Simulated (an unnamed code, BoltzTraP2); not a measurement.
# Carriers in NaTlI2 (invented, alpha-NaFeO2 type)

Wanted: the gap, valleys, effective masses and constant-relaxation-time transport of NaTlI2 (invented, alpha-NaFeO2 type).

Method: DFT LDA, scalar-relativistic, plane waves, PAW, in the unnamed code.

## (1) The structure

The structure is trigonal, space group R-3m (No. 166). Conventional cell: a = 4.893 Å, b = 4.893 Å, c = 23.972 Å, α = 90.00°, β = 90.00°, γ = 120.00°. Nearest to Na lie 6 I at 3.46 Å. Tl has 6 I at 3.46 Å nearest. Nearest to I lie 3 Na at 3.46 Å and 3 Tl at 3.46 Å. Farther neighbours and most contacts between anions are not listed.

## (2) A first look on a coarse mesh

A coarse mesh with broad smearing shows cheaply whether there is a gap and how far the cell is from rest. The later settings follow from it.

Input file input.yaml:

```yaml
crystal:
  lattice:
    - [2.446589, 1.412539, 7.990528]
    - [-2.446589, 1.412539, 7.990528]
    - [0.0, -2.825078, 7.990528]
  atoms:
    - { symbol: Na, position: [1.0, 0.0, 0.0] }
    - { symbol: Tl, position: [0.5, 0.5, 0.5] }
    - { symbol: I, position: [0.25, 0.25, 0.25] }
    - { symbol: I, position: [0.75, 0.75, 0.75] }
kpoints:
  mp_grid: { grid: [6, 6, 6] }
hamiltonian:
  xc: lda
scf:
  occupations: { method: gaussian, width: 0.1 }
output:
  forces: true
  stress: true
  eigenvalues: true
```

On the command line:

```sh
$ dft run input.yaml --threads 2 --pin off --max-ram 5120MiB --backend cpu --events-out ev --progress --plain --runs-dir out
```

Numbers of over 12 decimals in the logs are rounded to 6 here.

Output:

```text
basis.fft_grid_basis auto: the FFT boxes are laid along the combinations [[1, 0, -1], [0, 1, -1], [0, 0, 1]] of the cell's own vectors, 4.893, 4.893 and 8.475 Å long. The dense box has 36×36×60 points. Along the cell's own vectors, as sized, it would have 60×60×60, 2.78 times as many. Of the 12 symmetry operations that the crystal satisfies within crystal.symmetry.tolerance (time reversal apart; of a slab, those that [...]
Engine: dft, x86_64-unknown-linux-gnu
Pseudopotentials: kind: paw
Pseudopotential: Na, paw, valence charge 9, recommended cutoff 420 eV (normal), Na.paw
Pseudopotential: Tl, paw, valence charge 13, recommended cutoff 420 eV (normal), Tl.paw
Pseudopotential: I, paw, valence charge 17, recommended cutoff 420 eV (normal), I.paw
Functional definition: SPW92
  exchange = slater_x
  correlation = pw_c
Crystal: 4 atoms, lattice volume = 165.687 Å³
Basis set: ecut = 420 eV, 3261 PW (Γ), FFT grids on a1−a3, a2−a3, a3
Bands: 34, of which v1, the nominal top of the filled ones, is band 28 counted from 1 (27 counted from 0)
Symmetry: 12 space group operations
Space group: R-3m (ITA 166), of the structure as read, at distance tolerance 5.5e-5 Å
k-points: 32 of 216
Non-local potential: Na, projectors of the file, l = 0: 3, l = 1: 2, l = 2: 1
Non-local potential: Tl, projectors of the file, l = 0: 2, l = 1: 2, l = 2: 2, l = 3: 1
Non-local potential: I, projectors of the file, l = 0: 2, l = 1: 2, l = 2: 2, l = 3: 2
PAW form: soft (Blöchl's): semilocal exchange-correlation on the pseudo side does not see the compensation charge
PAW frozen core: Na, regenerated for the run's functional, and the local potential with it (the file was generated under x = pbe(κ = 0.804, μ = 0.219515), c = pbe(β = 0.066725))
PAW frozen core: Tl, regenerated for the run's functional, and the local potential with it (the file was generated under x = pbe(κ = 0.804, μ = 0.219515), c = pbe(β = 0.066725))
PAW frozen core: I, regenerated for the run's functional, and the local potential with it (the file was generated under x = pbe(κ = 0.804, μ = 0.219515), c = pbe(β = 0.066725))
PAW one-centre angular grid: Na, 110 points (default); XC on 64 Gauss nodes
PAW one-centre angular grid: Tl, 590 points (default); XC on 64 Gauss nodes
PAW one-centre angular grid: I, 590 points (default); XC on 64 Gauss nodes
Initial density: superposition of atomic densities (neutral atoms: chi_scale 0, normalization atom), corrected by the library's trained network
Initial wavefunctions: pseudopotential atomic-orbital guess
Functional: x = slater, c = lda
SCF iter   1: F=—  HF=-27328.234432 eV  |F-HF|=—  |Δ(HF+E_count)|=         —  Δρ=4.49e-3  dr2=2.21e-2  ethr=1.77e-3  ⟨swp⟩=7.8  Hψ=4739  notcnv=0
preconditioner: auto → Resta (q_TF=auto, 2.277 Å⁻¹)  ε∞=3.0  [insulator: Δε(μ)=2.528 eV  Ē_g=10.851 eV  σ=0.100 eV  W_gap=1.00  n_scr=28 (ndim 8)  ℏωp=15.3 eV  f_vac=0.134  D(μ)=0.00/eV (n_scr^D=0)  ε∞_Penn≈3.0]
SCF iter   2: F=—  HF=-27328.225207 eV  |F-HF|=—  |Δ(HF+E_count)|=   9.23e-3  Δρ=2.00e-3  dr2=4.94e-3  ethr=3.95e-5  ⟨swp⟩=2.0  Hψ=2154  notcnv=0
SCF iter   3: F=—  HF=-27328.224233 eV  |F-HF|=—  |Δ(HF+E_count)|=   9.74e-4  Δρ=4.74e-4  dr2=3.43e-4  ethr=8.83e-6  ⟨swp⟩=2.9  Hψ=1865  notcnv=0
automatic band count: iteration 3 solves 33 bands in place of 34: the levels show a gap, and the empty bands left out lie too high to hold charge; the band table lists the bands solved (type scf.n_extra_bands for more)
SCF iter   4: F=—  HF=-27328.224218 eV  |F-HF|=—  |Δ(HF+E_count)|=   1.50e-5  Δρ=1.09e-4  dr2=3.39e-5  ethr=6.12e-7  ⟨swp⟩=2.1  Hψ=1601  notcnv=0
SCF iter   5: F=—  HF=-27328.224216 eV  |F-HF|=—  |Δ(HF+E_count)|=   2.19e-6  Δρ=3.04e-5  dr2=1.76e-6  ethr=6.06e-8  ⟨swp⟩=2.1  Hψ=1401  notcnv=0
SCF iter   6: F=—  HF=-27328.224217 eV  |F-HF|=—  |Δ(HF+E_count)|=   5.70e-7  Δρ=7.83e-6  dr2=1.12e-7  ethr=3.14e-9  ⟨swp⟩=2.0  Hψ=1583  notcnv=0
SCF iter   7: F=-27328.224217 eV  HF=-27328.224217 eV  |F-HF|=3.66e-9  |Δ(HF+E_count)|=   5.59e-9  Δρ=1.94e-6  dr2=7.67e-9  ethr=1.79e-10  ⟨swp⟩=7.7  Hψ=4534  notcnv=0
SCF 1 converged in 7 iterations: F = -27328.224217 eV  dr2 = 7.67e-9
  greatest PAW one-centre occupation: 1.000 electrons in one spin orbital (limit 2), on the I atom at site 3 (counted from 0), in its partial waves of l = 2
SCF converged after 7 iterations
Free energy (F): -27328.224217 eV
Harris-Foulkes:  -27328.224217 eV  (|F-HF|=3.66e-9)
Internal energy: -27328.224217 eV  (E = F + TS)
E sigma→0 (E₀):  -27328.224217 eV
Fermi energy:    4.362022 eV
--- Per-component energies (eV) ---
  E_band       = -1103.951687
  E_kinetic    = 829.764158
  E_local      = -6801.554232  (includes V_loc(G=0)·N_el)
  E_nonlocal   = 267.191439
  E_hartree    = 3100.601285
  E_xc         = -520.549875
  E_vxc        = -448.350340  (∫ρ·V_xc dr)
  E_paw        = -19430.999042  (= ΣΔE_a)
  E_vpaw       = -1152.201665  (= ΣTr[D̂ρ^β])
  E_aug_tail   = 0.000142  (compensation charges beyond the density's cutoff)
  E_ewald      = -4774.239852
  E_core_change = 1.561759  (= ΣΔE_core)
  E_smearing   = -0.000000  (= −TS)
  E_closure    = 0.000000  (closes the sum)
  Σ components = -27328.224217   (vs F -27328.224217, Δ=0.00e0)
--- Forces (eV/Å), atoms counted from 1 ---
  atom   1  Na     0.00000000    -0.00000000    -0.00000000
  atom   2  Tl    -0.00000000     0.00000000     0.00000000
  atom   3  I      0.00000000     0.00000000     0.22653451
  atom   4  I     -0.00000000    -0.00000000    -0.22653451
  max |Σ_I F_I| component: 2.31e-18 eV/Å
--- Stress (GPa, compression-positive) ---
       -2.179888       0.000000       0.000000
        0.000000      -2.179888      -0.000000
        0.000000      -0.000000      -2.142390
  P = ⅓ Tr σ = -2.1674 GPa (-21.674 kbar)
--- Band table (eV; the first three rows and the last of 32) ---
  k-point 0: bands = [... 24 lower, 2.3096, 2.3096, 2.3135, 2.3135, 6.0147, 7.3040, 7.4037, 7.4037, ... 1 higher]
  k-point 1: bands = [... 24 lower, 2.1441, 2.2861, 2.2964, 2.8905, 6.3636, 6.6395, 7.5734, 8.5017, ... 1 higher]
  k-point 2: bands = [... 24 lower, 1.9174, 2.0905, 2.1871, 2.8440, 6.4210, 7.3653, 7.7863, 8.2408, ... 1 higher]
  k-point 31: bands = [... 24 lower, 2.2192, 2.4036, 2.4036, 3.0820, 5.6421, 7.4959, 7.4959, 8.4622, ... 1 higher]
```

Run time: 2.2 s. Hardware: 2 threads of Intel Xeon 6975P-C (Granite Rapids), shared host; peak memory 0.52 GiB.

In the SCF lines HF is the Harris–Foulkes energy and dr2 the Hartree energy of the density residual, in eV; the loop may stop once dr2 is under the threshold and the program's other checks hold. Hψ counts applications of the Hamiltonian.

This step gave:

- free energy: -27328.2242 eV
- pressure: -2.167 GPa
- energy per atom: -6832.0561 eV
- volume per atom: 41.42 Å³
- VBM k: -0.5, -0.5, -0.5
- CBM k: -0.5, -0.5, -0.5
- gap on the ground-state mesh: 2.560 eV
- direct gap on the ground-state mesh: 2.560 eV

Force by atom:

```csv
atom,x (eV/Å),y (eV/Å),z (eV/Å),size
Na1,0.000,0.000,0.000,0.000
Tl2,0.000,0.000,0.000,0.000
I3,0.000,0.000,0.227,0.227
I4,0.000,0.000,-0.227,0.227
```

The cell starts stretched (-2.2 GPa), and the mesh shows a gap of 2.56 eV.

## (3) Relaxation, k-mesh 6×6×6

Band edges move by tens of meV for each per cent of volume, so cell and ions are relaxed before anything is read from the bands.

input.yaml, the sections that differ from step 2:

```yaml
scf:
  occupations: { method: gaussian, width: 0.02 }
output:
  forces: true
  stress: true
  eigenvalues: true
  write_density: true
  write_potential: true
  elf: true
  volumetric_format: npy
relax:
  adjacent_minimum: "off"
  f_tol: 0.005
  max_steps: 80
  cell: { stress_tol: 0.05 }
# crystal, kpoints, hamiltonian: as in step 2
```

Output:

```text
[...]
Crystal: 4 atoms, lattice volume = 165.687 Å³
Basis set: ecut = 420 eV, 3261 PW (Γ), FFT grids on a1−a2, a2, −a2+a3
Bands: 34, of which v1, the nominal top of the filled ones, is band 28 counted from 1 (27 counted from 0)
Symmetry: 12 space group operations
[...]
k-points: 32 of 216
[...]
SCF iter   1: F=—  HF=-27328.234446 eV  |F-HF|=—  |Δ(HF+E_count)|=         —  Δρ=4.46e-3  dr2=2.18e-2  ethr=1.77e-3  ⟨swp⟩=8.3  Hψ=4892  notcnv=0
[...]
SCF iter   7: F=-27328.224217 eV  HF=-27328.224217 eV  |F-HF|=3.16e-9  |Δ(HF+E_count)|=   3.07e-9  Δρ=1.86e-6  dr2=6.18e-9  ethr=1.79e-10  ⟨swp⟩=14.0  Hψ=7835  notcnv=0
SCF 1 converged in 7 iterations: F = -27328.224217 eV  dr2 = 6.18e-9
[...]
relax step   1: F+E_penalty+E_count = -27328.22421680 eV  Δ(F+E_penalty+E_count) = +0.000e0 eV  max|allowed force component| = 2.265e-1 eV/Å  Δτ_max = 0.0000 Å  P = -2.167 GPa  Ω = 165.687 Å³  (7 SCF iters, dr2 threshold 1.00e-7 eV, accepted)
Crystal: 4 atoms, lattice volume = 153.491 Å³
Basis set: ecut = 420 eV, 2961 PW (Γ), FFT grids on a1−a2, a2, −a2+a3
[...]
iter 1 solved again at ethr=6.83e-5 eV; its pass at ethr=3.10e-3 eV (dr2=3.82e-2 eV) is discarded
[...]
SCF iter   6: F=-27328.398812 eV  HF=-27328.398812 eV  |F-HF|=2.61e-8  |Δ(HF+E_count)|=   1.32e-7  Δρ=8.34e-6  dr2=1.37e-7  ethr=7.14e-10  ⟨swp⟩=12.8  Hψ=9306  notcnv=0
SCF 2 converged in 6 iterations: F = -27328.398812 eV  dr2 = 1.37e-7
  Residual-converged pass: ⟨swp⟩=1.0  Hψ=1216  notcnv=0  max |occ|·‖R‖ = 7.1e-9 eV (tolerance 1.0e-8 eV)  dr2=1.37e-7  dr2_onsite=2.45e-8  max |Δocc| = 0.0e0
relax step   2: F+E_penalty+E_count = -27328.39881241 eV  Δ(F+E_penalty+E_count) = -1.746e-1 eV  max|allowed force component| = 1.915e-1 eV/Å  Δτ_max = 0.0743 Å  P = -1.492 GPa  Ω = 153.491 Å³  energy of the carried Pulay correction = +1.641e-3 eV  (6 SCF iters, dr2 threshold 4.00e-7 eV, accepted)
Crystal: 4 atoms, lattice volume = 133.269 Å³
Basis set: ecut = 420 eV, 2617 PW (Γ), FFT grids on a1−a2, a2, −a2+a3
[...]
SCF iter   6: F=-27328.479062 eV  HF=-27328.479062 eV  |F-HF|=1.14e-7  |Δ(HF+E_count)|=   6.80e-8  Δρ=1.44e-5  dr2=1.78e-7  ethr=7.14e-10  ⟨swp⟩=14.3  Hψ=10191  notcnv=0
SCF 3 converged in 6 iterations: F = -27328.479062 eV  dr2 = 1.78e-7
relax step   3: F+E_penalty+E_count = -27328.47906168 eV  Δ(F+E_penalty+E_count) = -8.025e-2 eV  max|allowed force component| = 1.991e-1 eV/Å  Δτ_max = 0.1951 Å  P = +0.865 GPa  Ω = 133.269 Å³  energy of the carried Pulay correction = +4.746e-3 eV  (6 SCF iters, dr2 threshold 4.00e-7 eV, accepted)
[...]
relax step   4: F+E_penalty+E_count = -27328.50244457 eV  Δ(F+E_penalty+E_count) = -2.338e-2 eV  max|allowed force component| = 7.096e-2 eV/Å  Δτ_max = 0.0991 Å  P = -0.127 GPa  Ω = 139.873 Å³  energy of the carried Pulay correction = +3.673e-3 eV  (6 SCF iters, dr2 threshold 4.00e-7 eV, accepted)
[...]
relax step   5: F+E_penalty+E_count = -27328.50525357 eV  Δ(F+E_penalty+E_count) = -2.809e-3 eV  max|allowed force component| = 3.004e-3 eV/Å  Δτ_max = 0.0276 Å  P = -0.071 GPa  Ω = 139.100 Å³  energy of the carried Pulay correction = +3.796e-3 eV  (5 SCF iters, dr2 threshold 3.15e-7 eV, accepted)
[...]
relax step   6: F+E_penalty+E_count = -27328.50574759 eV  Δ(F+E_penalty+E_count) = -4.940e-4 eV  max|allowed force component| = 4.069e-3 eV/Å  Δτ_max = 0.0015 Å  P = +0.017 GPa  Ω = 138.484 Å³  energy of the carried Pulay correction = +3.894e-3 eV  (5 SCF iters, dr2 threshold 3.27e-8 eV, accepted)
[...]
relax step   7: F+E_penalty+E_count = -27328.50597766 eV  Δ(F+E_penalty+E_count) = -2.301e-4 eV  max|allowed force component| = 3.497e-3 eV/Å  Δτ_max = 0.0003 Å  P = +0.028 GPa  Ω = 138.372 Å³  energy of the carried Pulay correction = +3.912e-3 eV  (4 SCF iters, dr2 threshold 1.64e-8 eV, accepted)
[...]
relax step   8: F+E_penalty+E_count = -27328.50601899 eV  Δ(F+E_penalty+E_count) = -4.133e-5 eV  max|allowed force component| = 1.017e-3 eV/Å  Δτ_max = 0.0014 Å  P = +0.000 GPa  Ω = 138.529 Å³  energy of the carried Pulay correction = +3.887e-3 eV  (5 SCF iters, dr2 threshold 7.75e-9 eV, accepted)
[...]
SCF iter   6: F=-27328.502782 eV  HF=-27328.502782 eV  |F-HF|=3.64e-12  |Δ(HF+E_count)|=  1.09e-11  Δρ=4.98e-8  dr2=4.46e-12  ethr=1.00e-12  ⟨swp⟩=6.0  Hψ=4531  notcnv=0
SCF 9 converged in 6 iterations: F = -27328.502782 eV  dr2 = 4.46e-12
relax step   9: F+E_penalty+E_count = -27328.50278173 eV  Δ(F+E_penalty+E_count) = +3.237e-3 eV  max|allowed force component| = 8.231e-4 eV/Å  Δτ_max = 0.0000 Å  P = -0.012 GPa  Ω = 138.529 Å³  stress off target by 1.68e-2 GPa  SCF on the basis re-selected at this cell (its energy is not comparable with the rows above)  (6 SCF iters)
basis re-selected at this cell: Δ(F+E_penalty+E_count) = +3.237e-3 eV, ΔP = -0.012 GPa vs the last step (what re-selecting the basis moved, of the pressure what is left beyond the Pulay correction that the steps carried, after the strain that the cell walked since its last selection, with what the two solves' SCF thresholds leave and, on support functions, any second-order correction that the steps lacked; it is no measure of the basis error at this ecutwfc). The dense FFT grid was sized anew with the basis: this SCF ran on 32×60×32 points, the steps before it on 36×60×36, so part of this shift can come from that change (see relax.cell in the input reference). [rest of the remark cut]
SCF converged after 6 iterations
Free energy (F): -27328.502782 eV
[...]
Internal energy: -27328.502782 eV  (E = F + TS)
E sigma→0 (E₀):  -27328.502782 eV
Fermi energy:    6.457291 eV
[...]
--- Forces (eV/Å), atoms counted from 1 ---
  atom   1  Na     0.00000000    -0.00000000    -0.00000000
  atom   2  Tl     0.00000000     0.00000000    -0.00000000
  atom   3  I      0.00000000    -0.00000000    -0.00082310
  atom   4  I      0.00000000     0.00000000     0.00082310
  max |Σ_I F_I| component: 2.31e-18 eV/Å
--- Stress (GPa, compression-positive) ---
       -0.016776       0.000000      -0.000000
        0.000000      -0.016776       0.000000
       -0.000000       0.000000      -0.002380
  P = ⅓ Tr σ = -0.0120 GPa (-0.120 kbar)
--- Band table (eV; the first three rows and the last of 32) ---
  k-point 0: bands = [... 24 lower, 3.9774, 3.9774, 4.0781, 4.0781, 8.0601, 9.4791, 9.4791, 10.1095, ... 2 higher]
  k-point 1: bands = [... 24 lower, 3.8486, 3.9528, 3.9559, 4.7414, 8.4799, 8.7399, 9.6189, 10.9969, ... 2 higher]
  k-point 2: bands = [... 24 lower, 3.6192, 3.6288, 3.7209, 4.6208, 8.3744, 8.8967, 9.7132, 10.5268, ... 2 higher]
  k-point 31: bands = [... 24 lower, 3.8657, 4.1930, 4.1930, 5.2997, 7.6726, 9.6140, 9.6140, 10.0899, ... 2 higher]
--- Relaxed structure (8 steps of the walk, 8 accepted, 1 SCFs on fresh bases) ---
  F+E_penalty+E_count = -27328.50278173 eV   max|allowed force component| = 8.231e-4 eV/Å   (the final SCF, on the basis selected at the relaxed cell)
  cell:  # Å, volume = 138.5291 Å³
    - [2.282360, 1.317721, 7.676835]
    - [-2.282360, 1.317721, 7.676835]
    - [0, -2.635442, 7.676835]
  atoms:
    - { symbol: Na, position: [1.000000, -5.551115123125783e-17, 0.0] }
    - { symbol: Tl, position: [0.5, 0.5, 0.500000] }
    - { symbol: I, position: [0.258251, 0.258251, 0.258251] }
    - { symbol: I, position: [0.741749, 0.741749, 0.741749] }
```

Wall time 23 s (2 threads); peak memory 0.57 GiB; 44 s of CPU time.

Step by step:

```csv
step,energy less that of the first step (eV),largest force component (eV/Å),pressure (GPa),volume (Å³)
1,0.0000,0.2265,-2.17,165.69
2,-0.1746,0.1915,-1.49,153.49
3,-0.2548,0.1991,0.86,133.27
4,-0.2782,0.0710,-0.13,139.87
5,-0.2810,0.0030,-0.07,139.10
6,-0.2815,0.0041,0.02,138.48
7,-0.2818,0.0035,0.03,138.37
8,-0.2818,0.0010,0.00,138.53
9*,-0.2786,0.0008,-0.01,138.53
```

Relaxation steps marked * repeat the geometry before them on a plane-wave basis chosen anew for their cell, so energy and pressure can jump there.

The run keeps the 12 symmetry operations that it works with, so distortions that break them were not tested.

```csv
"conventional cell, symmetrised",before,after,change
a (Å),4.893,4.565,-6.7 %
b (Å),4.893,4.565,-6.7 %
c (Å),23.972,23.031,-3.9 %
volume (Å³/atom),41.42,34.63,-16.4 %
```

The atoms that moved most (Å, as changes of fractional coordinates times the final cell):

```csv
atom,dx,dy,dz,length
I3,0.000,0.000,0.190,0.190
I4,0.000,0.000,-0.190,0.190
```

Final coordinates:

```cif
data_structure
_symmetry_space_group_name_H-M 'P 1'
_symmetry_Int_Tables_number 1
_cell_length_a 8.1166
_cell_length_b 8.1166
_cell_length_c 8.1166
_cell_angle_alpha 32.663
_cell_angle_beta 32.663
_cell_angle_gamma 32.663
_cell_volume 138.53
loop_
_atom_site_label
_atom_site_type_symbol
_atom_site_fract_x
_atom_site_fract_y
_atom_site_fract_z
_atom_site_occupancy
Na1 Na 0.00000 0.00000 0.00000 1
Tl2 Tl 0.50000 0.50000 0.50000 1
I3 I 0.25825 0.25825 0.25825 1
I4 I 0.74175 0.74175 0.74175 1
```

Numbers from this step:

```
free energy                         : -27328.5028 eV
pressure                            : -0.01198 GPa
energy per atom                     : -6832.1257 eV
volume per atom                     : 34.63 Å³
CBM k                               : 0, -0.5, -0.5
gap on the ground-state mesh        : 2.315 eV
direct gap on the ground-state mesh : 2.373 eV
```

ELF in the ac plane of the conventional cell at fractional y = 0.000, with atoms of Na and Tl and I within 0.2 Å of it. It is the smooth field of the valence electrons, not physical close to the nuclei.

Ten even steps from '0' (0.01) to '9' (0.77), each cell a mean:
```
54202444431135
00147899986200
00023455543100
00001222221000
76421223212356
56886300158876
45899510279864
87753100024678
10012344431000
00137999985200
32223577642223
13442111113442
23442111113443
22124688752112
00137999985200
21111222221111
88874100036788
44799510279864
67885210137887
54311233321245
00001222211000
00124666653100
00137899985200
55301233320155
```
Columns run along a (4.6 Å), rows up along c (23.0 Å), edges of the conventional cell, whose origin can differ from the input's. Atoms in or near the plane, at fractional coordinates: Na at (0.00, 0.00), Tl at (0.00, 0.50), I at (0.00, 0.26), I at (0.00, 0.74).

Valence density in the ac plane of the conventional cell at fractional y = 0.000, with atoms of Na and Tl and I within 0.2 Å of it. It is the smooth field of the valence electrons, not physical close to the nuclei.

Ten steps, logarithmic in the rise over the least value, from '0' (0 e/Å³) to '9' (13 e/Å³), each cell a mean:
```
86200000000147
00001122110000
00000111110000
00000111110000
11100111100111
87421000012358
98531000012469
22110000000122
00000011000000
00001122110000
22111111111112
77531000002467
76421000001357
11101111110011
00001122110000
00000000000000
33210000001223
98531000012479
75321000011346
11000111100011
00000111100000
00001111110000
00001112110000
97200000000158
```
Columns run along a (4.6 Å), rows up along c (23.0 Å), edges of the conventional cell, whose origin can differ from the input's. Atoms in or near the plane, at fractional coordinates: Na at (0.00, 0.00), Tl at (0.00, 0.50), I at (0.00, 0.26), I at (0.00, 0.74).

Electrostatic potential energy in the ac plane of the conventional cell at fractional y = 0.000, with atoms of Na and Tl and I within 0.2 Å of it. With pseudopotentials it is smooth inside the atoms' cores, unlike the true potential.

Ten even steps from '_' (-24 eV) to '@' (10 eV), each cell a mean:
```
::==##%%@@@@@@@@@@@@@@%%++--
@@@@@@@@@@@@%%%%@@@@@@@@@@@@
@@@@@@@@@@@@@@@@@@@@@@@@@@@@
@@@@@@@@@@@@%%%%%%@@@@@@@@@@
%%@@@@@@@@@@%%%%@@@@@@@@@@@@
**++==##@@@@@@@@@@@@%%++==**
##++--**@@@@@@@@@@@@%%====##
##%%%%@@@@@@@@@@@@@@@@@@%%##
@@@@@@@@@@@@@@@@@@@@@@@@@@@@
@@@@@@@@@@@@%%%%@@@@@@@@@@@@
##%%%%@@@@@@@@@@@@@@@@@@%%##
____::**%%@@@@@@@@@@%%==____
__..--##@@@@@@@@@@@@%%++::__
%%@@@@@@@@@@@@@@@@@@@@@@@@%%
@@@@@@@@@@@@%%%%@@@@@@@@@@@@
@@@@@@@@@@@@@@@@@@@@@@@@@@@@
**##%%@@@@@@@@@@@@@@@@%%##**
%%**--**@@@@@@@@@@@@%%====%%
++++++%%@@@@@@@@@@@@%%**==++
@@@@@@@@@@@@%%%%%%@@@@@@@@@@
@@@@@@@@@@@@%%%%@@@@@@@@@@@@
@@@@@@@@@@@@@@@@@@@@@@@@@@@@
@@@@@@@@@@@@@@%%@@@@@@@@@@@@
..::**%%@@@@@@@@@@@@@@%%==..
```
Columns run along a (4.6 Å; values clipped at the 3rd and 97th percentile), rows up along c (23.0 Å), edges of the conventional cell, whose origin can differ from the input's. Atoms in or near the plane, at fractional coordinates: Na at (0.00, 0.00), Tl at (0.00, 0.50), I at (0.00, 0.26), I at (0.00, 0.74).

(Part 1 of 3 ends here.)

[Launcher and loader lines and one remark on files are left out of these logs.]

[Logs are printed without paths, hosts, clocks, repeated set-up lines and the standing remarks that a program may print on its own settings, such as how far it seeks lower states.]

[Hosts, paths, dates, database ids (printed as entryN), source tags and the programs' standing remarks are cut or masked in the printed files.]
